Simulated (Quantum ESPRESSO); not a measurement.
# CrO2: valence-band photoemission, part 10 of 22

Aim: the valence spectrum of CrO2 from He I to hard X-rays, and which orbitals make each feature.

Quantum ESPRESSO 7.5; DFT, LDA, plane waves, ultrasoft GBRV pseudopotentials, scalar-relativistic (the session's first sound run).

So far. Step 5 (The base run: bands): Of the bands kept, 3 cross the Fermi level on this path, both spins counted. Step 9 (With a Hubbard U: bands): Of the bands kept, 3 cross the Fermi level on this path, both spins counted.

### 11. Antiparallel moments: levels for the DOS

Level of this step: DFT, LDA+U, plane waves, ultrasoft GBRV pseudopotentials, scalar-relativistic (Quantum ESPRESSO).

The levels for the density of states are solved on the fixed potential, without another SCF cycle.

Input file nscf.in:

```
&control
  calculation = 'nscf'
  prefix = 'pes'
  outdir = './tmp'
  pseudo_dir = './pp'
  verbosity = 'high'
/
&system
  ibrav = 0
  nat = 6
  ntyp = 3
  ecutwfc = 40.0
  ecutrho = 200.0
  occupations = 'smearing'
  nbnd = 44
  smearing = 'fd'
  degauss = 0.00147
  nspin = 2
  starting_magnetization(1) = 0.214
  starting_magnetization(2) = -0.214
/
&electrons
  conv_thr = 3.6e-08
  mixing_beta = 0.3
  electron_maxstep = 120
  diago_full_acc = .true.
/
ATOMIC_SPECIES
Cr 51.9961 cr_lda_v1.5.uspp.F.UPF
Cr1 51.9961 cr_lda_v1.5.uspp.F.UPF
O 15.9990 o_lda_v1.2.uspp.F.UPF
CELL_PARAMETERS angstrom
 4.421000000 0.000000000 0.000000000
 0.000000000 4.421000000 0.000000000
 0.000000000 0.000000000 2.917000000
ATOMIC_POSITIONS crystal
Cr 0.500000000 0.500000000 0.500000000
Cr1 0.000000000 0.000000000 0.000000000
O 0.801000000 0.199000000 0.500000000
O 0.699000000 0.699000000 0.000000000
O 0.199000000 0.801000000 0.500000000
O 0.301000000 0.301000000 0.000000000
K_POINTS automatic
8 8 12 0 0 0
HUBBARD (ortho-atomic)
U Cr-3d 3.7
U Cr1-3d 3.7
```

Run with:

```sh
$ OMP_NUM_THREADS=1 mpirun -n 4 pw.x -nk 4 -in nscf.in > nscf.out
```

Log:

```text
[banner, memory and clock lines left out]
Program PWSCF v.7.5 starts

          URL

     Atomic positions and unit cell read from directory:
     ./tmp/pes.save/

     Message from routine setup:
     using ibrav=0 with symmetry is DISCOURAGED, use correct ibrav instead

     G-vector sticks info

     bravais-lattice index     =            0
     lattice parameter (alat)  =       8.3545  a.u.
     unit-cell volume          =     384.7460 (a.u.)^3
     number of atoms/cell      =            6
     number of atomic types    =            3
     number of electrons       =        52.00
     number of Kohn-Sham states=           44
     kinetic-energy cutoff     =      40.0000  Ry
     charge density cutoff     =     200.0000  Ry
     Exchange-correlation= SLA  PZ   NOGX NOGC
                           (   1   1   0   0   0   0   0)
     Hubbard projectors: ortho-atomic
     Hubbard parameters of DFT+U (Dudarev formulation) in eV:
     U(Cr-3d) =  3.7000
     U(Cr1-3d) =  3.7000

     Internal variables: lda_plus_u =T, lda_plus_u_kind = 0

     Internal variables: orbital_resolved =F, hub_pot_fix =F, apply_U = F

     celldm(1)=   8.354479  celldm(2)=   0.000000  celldm(3)=   0.000000
     celldm(4)=   0.000000  celldm(5)=   0.000000  celldm(6)=   0.000000

     crystal axes: (cart. coord. in units of alat)
               a(1) = (   1.000000   0.000000   0.000000 )
               a(2) = (   0.000000   1.000000   0.000000 )
               a(3) = (   0.000000   0.000000   0.659805 )

     reciprocal axes: (cart. coord. in units 2 pi/alat)
               b(1) = (  1.000000  0.000000  0.000000 )
               b(2) = (  0.000000  1.000000  0.000000 )
               b(3) = (  0.000000  0.000000  1.515598 )

     PseudoPot. # 1 for Cr read from file:
     ./pp/cr_lda_v1.5.uspp.F.UPF
     Pseudo is Ultrasoft + core correction, Zval = 14.0
     Generated by new atomic code, or converted to UPF format
     Using radial grid of  857 points,  6 beta functions with:
                l(1) =   0
                l(2) =   0
                l(3) =   1
                l(4) =   1
                l(5) =   2
                l(6) =   2
     Q(r) pseudized with  8 coefficients,  rinner =    0.950   0.950   0.950
                                                       0.950   0.950

     PseudoPot. # 2 for Cr read from file:
     ./pp/cr_lda_v1.5.uspp.F.UPF
     Pseudo is Ultrasoft + core correction, Zval = 14.0
     Generated by new atomic code, or converted to UPF format
     Using radial grid of  857 points,  6 beta functions with:
                l(1) =   0
                l(2) =   0
                l(3) =   1
                l(4) =   1
                l(5) =   2
                l(6) =   2
     Q(r) pseudized with  8 coefficients,  rinner =    0.950   0.950   0.950
                                                       0.950   0.950

     PseudoPot. # 3 for O  read from file:
     ./pp/o_lda_v1.2.uspp.F.UPF
     Pseudo is Ultrasoft + core correction, Zval =  6.0
     Generated by new atomic code, or converted to UPF format
     Using radial grid of  737 points,  5 beta functions with:
                l(1) =   0
                l(2) =   0
                l(3) =   1
                l(4) =   1
                l(5) =   2
     Q(r) pseudized with  8 coefficients,  rinner =    0.900   0.900   0.900
                                                       0.900   0.900

     atomic species   valence    mass     pseudopotential
     Cr               14.00    51.99610     Cr( 1.00)
     Cr1              14.00    51.99610     Cr( 1.00)
     O                 6.00    15.99900     O ( 1.00)

     Starting magnetic structure
     atomic species   magnetization
     Cr              0.214
     Cr1            -0.214
     O               0.000

      8 Sym. Ops., with inversion, found

                                    s                        frac. trans.

      isym =  1     identity

 cryst.   s( 1) = (     1          0          0      )
                  (     0          1          0      )
                  (     0          0          1      )

 cart.    s( 1) = (  1.0000000  0.0000000  0.0000000 )
                  (  0.0000000  1.0000000  0.0000000 )
                  (  0.0000000  0.0000000  1.0000000 )

      isym =  2     180 deg rotation - cart. axis [0,0,1]

 cryst.   s( 2) = (    -1          0          0      )
                  (     0         -1          0      )
                  (     0          0          1      )

 cart.    s( 2) = ( -1.0000000  0.0000000  0.0000000 )
                  (  0.0000000 -1.0000000  0.0000000 )
                  (  0.0000000  0.0000000  1.0000000 )

      isym =  3     180 deg rotation - cart. axis [1,1,0]

 cryst.   s( 3) = (     0          1          0      )
                  (     1          0          0      )
                  (     0          0         -1      )

 cart.    s( 3) = (  0.0000000  1.0000000  0.0000000 )
                  (  1.0000000  0.0000000  0.0000000 )
                  (  0.0000000  0.0000000 -1.0000000 )

      isym =  4     180 deg rotation - cart. axis [1,-1,0]

 cryst.   s( 4) = (     0         -1          0      )
                  (    -1          0          0      )
                  (     0          0         -1      )

 cart.    s( 4) = (  0.0000000 -1.0000000  0.0000000 )
                  ( -1.0000000  0.0000000  0.0000000 )
                  (  0.0000000  0.0000000 -1.0000000 )

      isym =  5     inversion

 cryst.   s( 5) = (    -1          0          0      )
[...]
cart.    s( 5) = ( -1.0000000  0.0000000  0.0000000 )
[...]
isym =  6     inv. 180 deg rotation - cart. axis [0,0,1]

 cryst.   s( 6) = (     1          0          0      )
[...]
cart.    s( 6) = (  1.0000000  0.0000000  0.0000000 )
[...]
isym =  7     inv. 180 deg rotation - cart. axis [1,1,0]

 cryst.   s( 7) = (     0         -1          0      )
                  (    -1          0          0      )
                  (     0          0          1      )

 cart.    s( 7) = (  0.0000000 -1.0000000  0.0000000 )
                  ( -1.0000000  0.0000000  0.0000000 )
                  (  0.0000000  0.0000000  1.0000000 )

      isym =  8     inv. 180 deg rotation - cart. axis [1,-1,0]

 cryst.   s( 8) = (     0          1          0      )
                  (     1          0          0      )
                  (     0          0          1      )

 cart.    s( 8) = (  0.0000000  1.0000000  0.0000000 )
                  (  1.0000000  0.0000000  0.0000000 )
                  (  0.0000000  0.0000000  1.0000000 )

   Cartesian axes

     site n.     atom                  positions (alat units)
[...]
15.3106  16.1717  17.9210  21.0335  21.2017  24.2085  24.7786  25.5025
    27.9010  29.2207  29.2576  29.3985

     occupation numbers
     1.0000   1.0000   1.0000   1.0000   1.0000   1.0000   1.0000   1.0000
     1.0000   1.0000   1.0000   1.0000   1.0000   1.0000   1.0000   1.0000
     1.0000   1.0000   1.0000   1.0000   1.0000   1.0000   1.0000   1.0000
     1.0000   1.0000   0.0057   0.0000   0.0000   0.0000   0.0000   0.0000
     0.0000   0.0000   0.0000   0.0000   0.0000   0.0000   0.0000   0.0000
     0.0000   0.0000   0.0000   0.0000

          k = 0.0000 0.0000 0.1263 (  1639 PWs)   bands (ev):

   -62.7859 -60.5450 -34.5058 -34.4981 -34.2037 -32.5606 -32.4687 -31.6919
    -8.9533  -7.1162  -6.7932  -6.7565   2.7459   3.8772   4.2315   5.1934
     5.2210   6.7111   6.7554   6.7755   7.6356   7.7237   8.7588   9.1067
     9.3706   9.7233  10.1614  11.7700  12.3176  12.9582  13.1022  14.5891
    15.1951  16.0784  18.1249  21.3299  21.4916  24.2689  24.7781  25.5871
    27.8064  28.7940  29.1389  29.2328

     occupation numbers
     1.0000   1.0000   1.0000   1.0000   1.0000   1.0000   1.0000   1.0000
[...]
0.0000   0.0000   0.0000   0.0000

          k = 0.0000 0.0000 0.2526 (  1643 PWs)   bands (ev):

[...]
27.5872  27.8735  28.5753  28.8646

     occupation numbers
[...]
0.0000   0.0000   0.0000   0.0000

          k = 0.0000 0.0000 0.3789 (  1655 PWs)   bands (ev):

[...]
26.9775  27.3776  27.9131  28.3884

     occupation numbers
[...]
0.0000   0.0000   0.0000   0.0000

          k = 0.0000 0.0000 0.5052 (  1659 PWs)   bands (ev):

[...]
26.5373  27.2807  27.4798  27.8248

     occupation numbers
[...]
0.0000   0.0000   0.0000   0.0000

          k = 0.0000 0.0000 0.6315 (  1639 PWs)   bands (ev):

[...]
26.6215  27.1787  27.3544  27.6569

     occupation numbers
[...]
0.0000   0.0000   0.0000   0.0000

          k = 0.0000 0.0000-0.7578 (  1644 PWs)   bands (ev):

[...]
26.5938  27.1065  27.1595  27.4707

     occupation numbers
[...]
0.0000   0.0000   0.0000   0.0000

          k = 0.0000 0.1250 0.0000 (  1635 PWs)   bands (ev):

[...]
27.8242  29.1844  29.4080  29.4422

     occupation numbers
[...]
0.0000   0.0000   0.0000   0.0000

          k = 0.0000 0.1250 0.1263 (  1643 PWs)   bands (ev):

[...]
occupation numbers
[...]
k = 0.0000 0.1250 0.2526 (  1651 PWs)   bands (ev):

[...]
occupation numbers
[...]
k = 0.0000 0.1250 0.3789 (  1646 PWs)   bands (ev):

[...]
occupation numbers
[...]
k = 0.0000 0.1250 0.5052 (  1652 PWs)   bands (ev):

[...]
occupation numbers
[...]
k = 0.0000 0.1250 0.6315 (  1643 PWs)   bands (ev):

[...]
occupation numbers
[...]
k = 0.0000 0.1250-0.7578 (  1638 PWs)   bands (ev):

[...]
occupation numbers
[...]
k = 0.0000 0.2500 0.0000 (  1637 PWs)   bands (ev):

[...]
occupation numbers
[...]
k = 0.0000 0.2500 0.1263 (  1638 PWs)   bands (ev):

[...]
occupation numbers
[...]
k = 0.0000 0.2500 0.2526 (  1650 PWs)   bands (ev):

[...]
k = 0.0000 0.2500 0.3789 (  1647 PWs)   bands (ev):

[...]
k = 0.0000 0.2500-0.7578 (  1638 PWs)   bands (ev):

[...]
k = 0.0000 0.3750-0.7578 (  1630 PWs)   bands (ev):

[...]
k = 0.0000-0.5000 0.0000 (  1660 PWs)   bands (ev):

[...]
k = 0.0000-0.5000 0.1263 (  1650 PWs)   bands (ev):

[...]
k = 0.0000-0.5000 0.2526 (  1654 PWs)   bands (ev):

[...]
k = 0.0000-0.5000 0.3789 (  1656 PWs)   bands (ev):

[...]
k = 0.0000-0.5000 0.5052 (  1636 PWs)   bands (ev):

[...]
k = 0.0000-0.5000 0.6315 (  1640 PWs)   bands (ev):

[...]
k = 0.0000-0.5000-0.7578 (  1628 PWs)   bands (ev):

[...]
k = 0.1250 0.1250-0.7578 (  1630 PWs)   bands (ev):

[...]
k = 0.1250 0.2500-0.7578 (  1650 PWs)   bands (ev):

[...]
k = 0.1250 0.3750-0.7578 (  1634 PWs)   bands (ev):

[...]
k = 0.1250-0.5000 0.0000 (  1656 PWs)   bands (ev):

[...]
k = 0.1250-0.5000 0.1263 (  1654 PWs)   bands (ev):

[...]
k = 0.1250-0.5000 0.2526 (  1654 PWs)   bands (ev):

[...]
k = 0.1250-0.5000 0.3789 (  1636 PWs)   bands (ev):

[...]
k = 0.1250-0.5000 0.5052 (  1638 PWs)   bands (ev):

[...]
[... cut ...]
0
[...]
k = 0.1250 0.1250-0.7578 (  1630 PWs)   bands (ev):

[...]
k = 0.1250 0.2500 0.5052 (  1653 PWs)   bands (ev):

[...]
k = 0.1250 0.2500 0.6315 (  1643 PWs)   bands (ev):

[...]
k = 0.1250 0.2500-0.7578 (  1650 PWs)   bands (ev):

[...]
k = 0.1250 0.3750 0.0000 (  1649 PWs)   bands (ev):

[...]
k = 0.1250 0.3750 0.1263 (  1654 PWs)   bands (ev):

[...]
k = 0.1250 0.3750 0.2526 (  1652 PWs)   bands (ev):

[...]
k = 0.1250 0.3750 0.3789 (  1650 PWs)   bands (ev):

[...]
occupation numbers
[...]
k = 0.1250 0.3750 0.5052 (  1644 PWs)   bands (ev):

[...]
occupation numbers
[...]
k = 0.1250 0.3750 0.6315 (  1629 PWs)   bands (ev):

[...]
occupation numbers
[...]
k = 0.1250 0.3750-0.7578 (  1634 PWs)   bands (ev):

[...]
occupation numbers
[...]
k = 0.1250-0.5000 0.0000 (  1656 PWs)   bands (ev):

[...]
27.6955  27.7605  29.7401  29.8779

     occupation numbers
[...]
0.0000   0.0000   0.0000   0.0000

          k = 0.1250-0.5000 0.1263 (  1654 PWs)   bands (ev):

[...]
27.5879  27.6619  29.0572  29.1955

     occupation numbers
[...]
0.0000   0.0000   0.0000   0.0000

          k = 0.1250-0.5000 0.2526 (  1654 PWs)   bands (ev):

[...]
27.2028  27.3000  28.2006  28.3905

     occupation numbers
[...]
0.0000   0.0000   0.0000   0.0000

          k = 0.1250-0.5000 0.3789 (  1636 PWs)   bands (ev):

[...]
26.8128  26.8968  27.6410  27.8254

     occupation numbers
[...]
1.0000   1.0000   1.0000   1.0000   1.0000   1.0000   1.0000   1.0000
     1.0000   1.0000   1.0000   1.0000   1.0000   1.0000   1.0000   1.0000
     1.0000   1.0000   0.0000   0.0000   0.0000   0.0000   0.0000   0.0000
     0.0000   0.0000   0.0000   0.0000   0.0000   0.0000   0.0000   0.0000
     0.0000   0.0000   0.0000   0.0000

          k = 0.1250-0.5000 0.5052 (  1638 PWs)   bands (ev):

   -62.7773 -60.5332 -34.4983 -34.4803 -34.3156 -32.5505 -32.4453 -31.8213
    -7.5087  -7.4926  -6.9912  -6.9696   3.8301   4.2062   4.6005   4.7057
     5.4041   5.7274   6.3654   6.4668   7.0604   7.5034   8.1078   8.5385
     8.8150   9.3761  10.3865  12.4657  12.6417  12.8553  13.5507  13.8058
    15.1696  15.4292  2
```

It took 56 s on 4 MPI ranks of Arm Neoverse V1, shared host.

This step gave:

- Fermi energy: 10.11 eV

(Part 10 of 22 ends here.)

[Logs are printed without paths, hosts, clocks, repeated set-up lines and the standing remarks that a program may print on its own settings, such as how far it seeks lower states.]

[Hosts, paths, dates, database ids (printed as entryN), source tags and the programs' standing remarks are cut or masked in the printed files.]

[Maps of the electrostatic potential energy from the unnamed code leave out the sawtooth potential of an applied field or a dipole correction, so their vacuum need not be flat; work functions include it.]

[Peak lists hold at most the 14 tallest peaks of each spectrum; further lines can be left out.]
